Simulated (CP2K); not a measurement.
# Inner-shell spectrum of 4-fluoropyridine, part 2 of 2

Wanted: line positions and strengths at the C K edge of 4-fluoropyridine.

CP2K 2026.2; core excitations of 4-fluoropyridine by linear-response TDDFT with core-valence separation.

So far. Step 2 (Geometry): The optimisation converged. Bond lengths (Å): F1–C2 1.363, C2–C3 1.390, C2–C7 1.390, C3–C4 1.400, C4–N5 1.345, N5–C6 1.346, C6–C7 1.399, C–H 1.088 to 1.093.

**4. GW2X correction, C K edge**

Level of this step: core excitations by linear-response TDDFT with core-valence separation, all-electron GAPW, PBEh(45%), GW2X correction of the core level (CP2K).

Changed: GW2X switched on. The orbitals of the earlier run with this functional and basis are copied in, so most of the SCF is skipped.

Input file run.inp:

```
&GLOBAL
  PROJECT mol
  RUN_TYPE ENERGY
  PRINT_LEVEL LOW
  PREFERRED_DIAG_LIBRARY SCALAPACK
&END GLOBAL
&FORCE_EVAL
  &DFT
    BASIS_SET_FILE_NAME EMSL_BASIS_SETS
    POTENTIAL_FILE_NAME POTENTIAL
    AUTO_BASIS RI_XAS MEDIUM
    CHARGE 0
    &MGRID
      CUTOFF 300
      REL_CUTOFF 50
      NGRIDS 5
    &END MGRID
    &QS
      METHOD GAPW
    &END QS
    &POISSON
      PERIODIC NONE
      PSOLVER WAVELET
    &END POISSON
    &SCF
      SCF_GUESS RESTART
      EPS_SCF 1.0E-07
      MAX_SCF 60
    &END SCF
    &XC
      &XC_FUNCTIONAL
        &HYB_GGA_XC_PBEH
          _BETA 0.45
        &END HYB_GGA_XC_PBEH
      &END XC_FUNCTIONAL
      &HF
        FRACTION 0.45
        &MEMORY
          MAX_MEMORY 4800
        &END MEMORY
      &END HF
    &END XC
    &XAS_TDP
      &DONOR_STATES
        DEFINE_EXCITED BY_INDEX
        ATOM_LIST 2 3 4
        STATE_TYPES 1s 1s 1s
        N_SEARCH 7
        LOCALIZE
      &END DONOR_STATES
      TAMM_DANCOFF T
      N_EXCITED 30
      GRID C 150 200
      &KERNEL
        RI_REGION 3
        &XC_FUNCTIONAL
          &HYB_GGA_XC_PBEH
            _BETA 0.45
          &END HYB_GGA_XC_PBEH
        &END XC_FUNCTIONAL
        &EXACT_EXCHANGE
          FRACTION 0.45
        &END EXACT_EXCHANGE
      &END KERNEL
      &GW2X
      &END GW2X
    &END XAS_TDP
    &LOCALIZE
    &END LOCALIZE
  &END DFT
  &SUBSYS
    &CELL
      ABC 13 13 13
      PERIODIC NONE
    &END CELL
    &TOPOLOGY
      &CENTER_COORDINATES
      &END CENTER_COORDINATES
    &END TOPOLOGY
    &COORD
      F    -1.015685    2.295105    0.047451
      C    -0.466293    1.047614    0.023750
      C    -1.291057   -0.071340    0.037788
      C    -0.663572   -1.322642    0.005195
      N     0.668469   -1.504548   -0.038105
      C     1.425167   -0.391310   -0.044786
      C     0.916481    0.911640   -0.015904
      H    -2.374508    0.026980    0.071501
      H    -1.271585   -2.230332    0.013072
      H     2.506262   -0.545898   -0.076371
      H     1.566322    1.784731   -0.023592
    &END COORD
    &KIND F
      BASIS_SET aug-cc-pVDZ
      POTENTIAL ALL
    &END KIND
    &KIND C
      BASIS_SET aug-cc-pVDZ
      POTENTIAL ALL
    &END KIND
    &KIND N
      BASIS_SET aug-cc-pVDZ
      POTENTIAL ALL
    &END KIND
    &KIND H
      BASIS_SET aug-cc-pVDZ
      POTENTIAL ALL
    &END KIND
  &END SUBSYS
&END FORCE_EVAL
```

Started as:

```bash
$ OMP_NUM_THREADS=2 cp2k.psmp -i run.inp -o run.out
```

Numbers of over 12 decimals in the logs are rounded to 6 here.

Log:

```text
 [... SCF ...]
 Total energy:                                              -347.198788
 [...]
  # Start of calculations for donor state of type 1s for atom   3 of kind C
    The following localized MO(s) have been associated with the donor state(s)
    based on the overlap with the components of a minimal STO basis:
                                             Spin   MO index     overlap(sum)
                                                1          6          0.98327
    The next best overlap for spin 1 is 0.00000 for MO with index    1
    Mulliken population analysis retricted to the associated MO(s) yields:
                                                  Spin  MO index     charge
                                                     1         6      0.982
    - GW2X correction for donor MO with spin  1 and MO index    6:
                             iteration                convergence (eV)
                                     1                       11.201465
                                     2                        2.083764
                                     3                        0.028034
                                     4                        0.000004
      Final GW2X shift for this donor MO (eV):   5.792630
    Calculations done:
    First singlet XAS excitation energy (eV):                287.411613
    Ionization potentials for XPS (GW2X):                    292.518563
  # Start of calculations for donor state of type 1s for atom   4 of kind C
    The following localized MO(s) have been associated with the donor state(s)
    based on the overlap with the components of a minimal STO basis:
                                             Spin   MO index     overlap(sum)
                                                1          4          0.98588
    The next best overlap for spin 1 is 0.00000 for MO with index    1
    Mulliken population analysis retricted to the associated MO(s) yields:
                                                  Spin  MO index     charge
                                                     1         4      0.985
    - GW2X correction for donor MO with spin  1 and MO index    4:
                             iteration                convergence (eV)
[...]
Final GW2X shift for this donor MO (eV):   5.808064
    Calculations done:
    First singlet XAS excitation energy (eV):                287.557044
    Ionization potentials for XPS (GW2X):                    293.292799
  # Computing the RI 3-center Exchange integrals for batch    2(/   2) of 1 atoms of kind: C
  # Start of calculations for donor state of type 1s for atom   2 of kind C
    The following localized MO(s) have been associated with the donor state(s)
    based on the overlap with the components of a minimal STO basis:
                                             Spin   MO index     overlap(sum)
                                                1          3          0.98735
    The next best overlap for spin 1 is 0.00000 for MO with index    1
    Mulliken population analysis retricted to the associated MO(s) yields:
                                                  Spin  MO index     charge
                                                     1         3      0.987
    - GW2X correction for donor MO with spin  1 and MO index    3:
                             iteration                convergence (eV)
[...]
3                        0.026793
                                     4                        0.000004
      Final GW2X shift for this donor MO (eV):   5.876019
    Calculations done:
    First singlet XAS excitation energy (eV):                289.292962
    Ionization potentials for XPS (GW2X):                    295.072877
  !===========================================================================!
  !     End of TDDFPT driven X-rays absorption spectroscopy calculations      !
  !===========================================================================!
 ENERGY| Total FORCE_EVAL ( QS ) energy [hartree]           -345.570948
```

The job ended after 33 s (2 threads of Arm Neoverse V2, shared host; peak memory 2.2 GiB).

The closing ENERGY line (-345.571 Ha) differs from the SCF total energy (-347.199 Ha); it is printed after the GW2X step and isn't used here.

Against PBEh(45%) in aug-cc-pVDZ, the leading lines move by +5.87 eV (C2, to 289.29), +5.79 eV (C3, to 287.41) and +5.81 eV (C4, to 287.56).

| atom | GW2X shift (eV) | core ionisation energy (eV) | leading line (eV) | term value (eV) |
| --- | --- | --- | --- | --- |
| C2 | 5.88 | 295.07 | 289.29 | 5.78 |
| C3 | 5.79 | 292.52 | 287.41 | 5.11 |
| C4 | 5.81 | 293.29 | 287.56 | 5.73 |

**5. Another functional, C K edge**

Changed: functional from PBEh(45%) to PBEh(60%).

Input file run.inp:

```
&GLOBAL
  PROJECT mol
  RUN_TYPE ENERGY
  PRINT_LEVEL LOW
  PREFERRED_DIAG_LIBRARY SCALAPACK
&END GLOBAL
&FORCE_EVAL
  &DFT
    BASIS_SET_FILE_NAME EMSL_BASIS_SETS
    POTENTIAL_FILE_NAME POTENTIAL
    AUTO_BASIS RI_XAS MEDIUM
    CHARGE 0
    &MGRID
      CUTOFF 300
      REL_CUTOFF 50
      NGRIDS 5
    &END MGRID
    &QS
      METHOD GAPW
    &END QS
    &POISSON
      PERIODIC NONE
      PSOLVER WAVELET
    &END POISSON
    &SCF
      SCF_GUESS ATOMIC
      EPS_SCF 1.0E-07
      MAX_SCF 60
    &END SCF
    &XC
      &XC_FUNCTIONAL
        &HYB_GGA_XC_PBEH
          _BETA 0.60
        &END HYB_GGA_XC_PBEH
      &END XC_FUNCTIONAL
      &HF
        FRACTION 0.6
        &MEMORY
          MAX_MEMORY 4800
        &END MEMORY
      &END HF
    &END XC
    &XAS_TDP
      &DONOR_STATES
        DEFINE_EXCITED BY_INDEX
        ATOM_LIST 2 3 4
        STATE_TYPES 1s 1s 1s
        N_SEARCH 7
        LOCALIZE
      &END DONOR_STATES
      TAMM_DANCOFF T
      N_EXCITED 30
      GRID C 150 200
      &KERNEL
        RI_REGION 3
        &XC_FUNCTIONAL
          &HYB_GGA_XC_PBEH
            _BETA 0.60
          &END HYB_GGA_XC_PBEH
        &END XC_FUNCTIONAL
        &EXACT_EXCHANGE
          FRACTION 0.6
        &END EXACT_EXCHANGE
      &END KERNEL
    &END XAS_TDP
    &LOCALIZE
    &END LOCALIZE
  &END DFT
  &SUBSYS
    &CELL
      ABC 13 13 13
      PERIODIC NONE
    &END CELL
    &TOPOLOGY
      &CENTER_COORDINATES
      &END CENTER_COORDINATES
    &END TOPOLOGY
    &COORD
      F    -1.015685    2.295105    0.047451
      C    -0.466293    1.047614    0.023750
      C    -1.291057   -0.071340    0.037788
      C    -0.663572   -1.322642    0.005195
      N     0.668469   -1.504548   -0.038105
      C     1.425167   -0.391310   -0.044786
      C     0.916481    0.911640   -0.015904
      H    -2.374508    0.026980    0.071501
      H    -1.271585   -2.230332    0.013072
      H     2.506262   -0.545898   -0.076371
      H     1.566322    1.784731   -0.023592
    &END COORD
    &KIND F
      BASIS_SET aug-cc-pVDZ
      POTENTIAL ALL
    &END KIND
    &KIND C
      BASIS_SET aug-cc-pVDZ
      POTENTIAL ALL
    &END KIND
    &KIND N
      BASIS_SET aug-cc-pVDZ
      POTENTIAL ALL
    &END KIND
    &KIND H
      BASIS_SET aug-cc-pVDZ
      POTENTIAL ALL
    &END KIND
  &END SUBSYS
&END FORCE_EVAL
```

Log:

```text
 [... SCF ...]
 Total energy:                                              -347.214755
 [...]
  # Start of calculations for donor state of type 1s for atom   3 of kind C
    The following localized MO(s) have been associated with the donor state(s)
    based on the overlap with the components of a minimal STO basis:
                                             Spin   MO index     overlap(sum)
                                                1          6          0.98580
[...]
Mulliken population analysis retricted to the associated MO(s) yields:
                                                  Spin  MO index     charge
                                                     1         3      0.989
    Calculations done:
    First singlet XAS excitation energy (eV):                287.293357
  !===========================================================================!
  !     End of TDDFPT driven X-rays absorption spectroscopy calculations      !
  !===========================================================================!
 ENERGY| Total FORCE_EVAL ( QS ) energy [hartree]           -347.214755
```

The job ended after 79 s (2 threads; peak memory 2.1 GiB; 2.3 min of CPU time).

Against PBEh(45%) in aug-cc-pVDZ, the leading lines move by +3.87 eV (C2, to 287.29), +4.10 eV (C3, to 285.72) and +3.90 eV (C4, to 285.65); the strength of C2's goes from 0.0631 to 0.0724. The next line of C2 over the strength cut lies 3.14 eV higher, against 3.00.

**6. Another basis, C K edge**

Changed: basis from aug-cc-pVDZ to pc-2.

Input file run.inp:

```
&GLOBAL
  PROJECT mol
  RUN_TYPE ENERGY
  PRINT_LEVEL LOW
  PREFERRED_DIAG_LIBRARY SCALAPACK
&END GLOBAL
&FORCE_EVAL
  &DFT
    BASIS_SET_FILE_NAME EMSL_BASIS_SETS
    POTENTIAL_FILE_NAME POTENTIAL
    AUTO_BASIS RI_XAS MEDIUM
    CHARGE 0
    &MGRID
      CUTOFF 300
      REL_CUTOFF 50
      NGRIDS 5
    &END MGRID
    &QS
      METHOD GAPW
    &END QS
    &POISSON
      PERIODIC NONE
      PSOLVER WAVELET
    &END POISSON
    &SCF
      SCF_GUESS ATOMIC
      EPS_SCF 1.0E-07
      MAX_SCF 60
    &END SCF
    &XC
      &XC_FUNCTIONAL
        &HYB_GGA_XC_PBEH
          _BETA 0.45
        &END HYB_GGA_XC_PBEH
      &END XC_FUNCTIONAL
      &HF
        FRACTION 0.45
        &MEMORY
          MAX_MEMORY 4800
        &END MEMORY
      &END HF
    &END XC
    &XAS_TDP
      &DONOR_STATES
        DEFINE_EXCITED BY_INDEX
        ATOM_LIST 2 3 4
        STATE_TYPES 1s 1s 1s
        N_SEARCH 7
        LOCALIZE
      &END DONOR_STATES
      TAMM_DANCOFF T
      N_EXCITED 30
      GRID C 150 200
      &KERNEL
        RI_REGION 3
        &XC_FUNCTIONAL
          &HYB_GGA_XC_PBEH
            _BETA 0.45
          &END HYB_GGA_XC_PBEH
        &END XC_FUNCTIONAL
        &EXACT_EXCHANGE
          FRACTION 0.45
        &END EXACT_EXCHANGE
      &END KERNEL
    &END XAS_TDP
    &LOCALIZE
    &END LOCALIZE
  &END DFT
  &SUBSYS
    &CELL
      ABC 13 13 13
      PERIODIC NONE
    &END CELL
    &TOPOLOGY
      &CENTER_COORDINATES
      &END CENTER_COORDINATES
    &END TOPOLOGY
    &COORD
      F    -1.015685    2.295105    0.047451
      C    -0.466293    1.047614    0.023750
      C    -1.291057   -0.071340    0.037788
      C    -0.663572   -1.322642    0.005195
      N     0.668469   -1.504548   -0.038105
      C     1.425167   -0.391310   -0.044786
      C     0.916481    0.911640   -0.015904
      H    -2.374508    0.026980    0.071501
      H    -1.271585   -2.230332    0.013072
      H     2.506262   -0.545898   -0.076371
      H     1.566322    1.784731   -0.023592
    &END COORD
    &KIND F
      BASIS_SET pc-2
      POTENTIAL ALL
    &END KIND
    &KIND C
      BASIS_SET pc-2
      POTENTIAL ALL
    &END KIND
    &KIND N
      BASIS_SET pc-2
      POTENTIAL ALL
    &END KIND
    &KIND H
      BASIS_SET pc-2
      POTENTIAL ALL
    &END KIND
  &END SUBSYS
&END FORCE_EVAL
```

Log:

```text
 [... SCF ...]
 Total energy:                                              -347.283831
 [...]
  # Start of calculations for donor state of type 1s for atom   3 of kind C
    The following localized MO(s) have been associated with the donor state(s)
    based on the overlap with the components of a minimal STO basis:
                                             Spin   MO index     overlap(sum)
                                                1          6          0.99876
[...]
Mulliken population analysis retricted to the associated MO(s) yields:
                                                  Spin  MO index     charge
                                                     1         3      0.999
    Calculations done:
    First singlet XAS excitation energy (eV):                283.102297
  !===========================================================================!
  !     End of TDDFPT driven X-rays absorption spectroscopy calculations      !
  !===========================================================================!
 ENERGY| Total FORCE_EVAL ( QS ) energy [hartree]           -347.283831
```

The job ended after 1.9 min (2 threads; peak memory 3.4 GiB).

Against PBEh(45%) in aug-cc-pVDZ, the leading lines move by -0.32 eV (C2, to 283.10), -0.30 eV (C3, to 281.32) and -0.30 eV (C4, to 281.45); the strength of C2's goes from 0.0631 to 0.0672. The next line of C2 over the strength cut lies 3.13 eV higher, against 3.00.

| atom | energy (eV) | states | strength, one atom |
| --- | --- | --- | --- |
| C2 (bonded to 2 C and F) | 283.10 | 1 | 0.0672 |
|  | 286.23 | 1 | 0.0520 |
|  | 289.60 | 1 | 0.0030 |
|  | 289.77 | 1 | 0.0124 |
| C3 (bonded to 2 C and H), 2 alike | 281.32 | 1 | 0.0509 |
|  | 284.59 | 1 | 0.0187 |
|  | 286.40 | 1 | 0.0038 |
|  | 286.74 | 1 | 0.0021 |
| C4 (bonded to C, N and H), 2 alike | 281.45 | 1 | 0.0611 |
|  | 285.51 | 1 | 0.0184 |
|  | 287.15 | 1 | 0.0031 |
|  | 287.84 | 1 | 0.0032 |

**7. Full TDDFT, C K edge**

Changed: the Tamm–Dancoff approximation dropped. The orbitals of the earlier run with this functional and basis are copied in, so most of the SCF is skipped.

Input file run.inp:

```
&GLOBAL
  PROJECT mol
  RUN_TYPE ENERGY
  PRINT_LEVEL LOW
  PREFERRED_DIAG_LIBRARY SCALAPACK
&END GLOBAL
&FORCE_EVAL
  &DFT
    BASIS_SET_FILE_NAME EMSL_BASIS_SETS
    POTENTIAL_FILE_NAME POTENTIAL
    AUTO_BASIS RI_XAS MEDIUM
    CHARGE 0
    &MGRID
      CUTOFF 300
      REL_CUTOFF 50
      NGRIDS 5
    &END MGRID
    &QS
      METHOD GAPW
    &END QS
    &POISSON
      PERIODIC NONE
      PSOLVER WAVELET
    &END POISSON
    &SCF
      SCF_GUESS RESTART
      EPS_SCF 1.0E-07
      MAX_SCF 60
    &END SCF
    &XC
      &XC_FUNCTIONAL
        &HYB_GGA_XC_PBEH
          _BETA 0.45
        &END HYB_GGA_XC_PBEH
      &END XC_FUNCTIONAL
      &HF
        FRACTION 0.45
        &MEMORY
          MAX_MEMORY 4800
        &END MEMORY
      &END HF
    &END XC
    &XAS_TDP
      &DONOR_STATES
        DEFINE_EXCITED BY_INDEX
        ATOM_LIST 2 3 4
        STATE_TYPES 1s 1s 1s
        N_SEARCH 7
        LOCALIZE
      &END DONOR_STATES
      TAMM_DANCOFF F
      N_EXCITED 30
      GRID C 150 200
      &KERNEL
        RI_REGION 3
        &XC_FUNCTIONAL
          &HYB_GGA_XC_PBEH
            _BETA 0.45
          &END HYB_GGA_XC_PBEH
        &END XC_FUNCTIONAL
        &EXACT_EXCHANGE
          FRACTION 0.45
        &END EXACT_EXCHANGE
      &END KERNEL
    &END XAS_TDP
    &LOCALIZE
    &END LOCALIZE
  &END DFT
  &SUBSYS
    &CELL
      ABC 13 13 13
      PERIODIC NONE
    &END CELL
    &TOPOLOGY
      &CENTER_COORDINATES
      &END CENTER_COORDINATES
    &END TOPOLOGY
    &COORD
      F    -1.015685    2.295105    0.047451
      C    -0.466293    1.047614    0.023750
      C    -1.291057   -0.071340    0.037788
      C    -0.663572   -1.322642    0.005195
      N     0.668469   -1.504548   -0.038105
      C     1.425167   -0.391310   -0.044786
      C     0.916481    0.911640   -0.015904
      H    -2.374508    0.026980    0.071501
      H    -1.271585   -2.230332    0.013072
      H     2.506262   -0.545898   -0.076371
      H     1.566322    1.784731   -0.023592
    &END COORD
    &KIND F
      BASIS_SET aug-cc-pVDZ
      POTENTIAL ALL
    &END KIND
    &KIND C
      BASIS_SET aug-cc-pVDZ
      POTENTIAL ALL
    &END KIND
    &KIND N
      BASIS_SET aug-cc-pVDZ
      POTENTIAL ALL
    &END KIND
    &KIND H
      BASIS_SET aug-cc-pVDZ
      POTENTIAL ALL
    &END KIND
  &END SUBSYS
&END FORCE_EVAL
```

Log:

```text
 [... SCF ...]
 Total energy:                                              -347.198788
 [...]
  # Start of calculations for donor state of type 1s for atom   3 of kind C
    The following localized MO(s) have been associated with the donor state(s)
    based on the overlap with the components of a minimal STO basis:
                                             Spin   MO index     overlap(sum)
                                                1          6          0.98327
[...]
Mulliken population analysis retricted to the associated MO(s) yields:
                                                  Spin  MO index     charge
                                                     1         3      0.987
    Calculations done:
    First singlet XAS excitation energy (eV):                283.415878
  !===========================================================================!
  !     End of TDDFPT driven X-rays absorption spectroscopy calculations      !
  !===========================================================================!
 ENERGY| Total FORCE_EVAL ( QS ) energy [hartree]           -347.198788
```

Run time: 30 s. Hardware: 2 threads; peak memory 2.1 GiB; 54 s of CPU time.

Against PBEh(45%) in aug-cc-pVDZ, the leading lines stay where they were.

**8. The C K edge level by level**

| level | exact exchange (%) | C2 (eV) | C3 (eV) | C4 (eV) |
| --- | --- | --- | --- | --- |
| PBEh(45%) | 45 | 283.42 | 281.62 | 281.75 |
| PBEh(60%) | 60 | 287.29 | 285.72 | 285.65 |
| PBEh(45%) + GW2X | 45 | 289.29 | 287.41 | 287.56 |

Leading lines.

**9. What came out**

```json
{
  "C 1s ionisation energy, PBEh(45%) + GW2X": "C2 295.07, C3 292.52 and C4 293.29 eV",
  "C K edge, leading lines, PBEh(45%) + GW2X": "C2 289.29 eV, C3 287.41 eV and C4 287.56 eV"
}
```

At the C K edge the leading line of C2 moves from 283.4 eV (PBEh(45%)) to 287.3 eV (PBEh(60%)); with GW2X it lies at 289.3 eV (PBEh(45%)). At PBEh(45%) + GW2X the leading lines run from C3 (bonded to 2 C and H) to C2 (bonded to 2 C and F) over 1.88 eV. Lines are vertical, at one geometry, with no vibrational structure. GW2X ionisation energies and lines can be off by 1 to 2 eV either way, and a good line position may hide errors that cancel. These values hold no scalar relativity, about 0.1 eV for C 1s. Rydberg lines, and the discretised continuum above threshold, depend on the basis and the box.

[Banner, clock and machine lines of the logs are left out without a mark of their own.]

[Logs are printed without paths, hosts, clocks, repeated set-up lines and the standing remarks that a program may print on its own settings, such as how far it seeks lower states.]

[Hosts, paths, dates, database ids (printed as entryN), source tags and the programs' standing remarks are cut or masked in the printed files.]
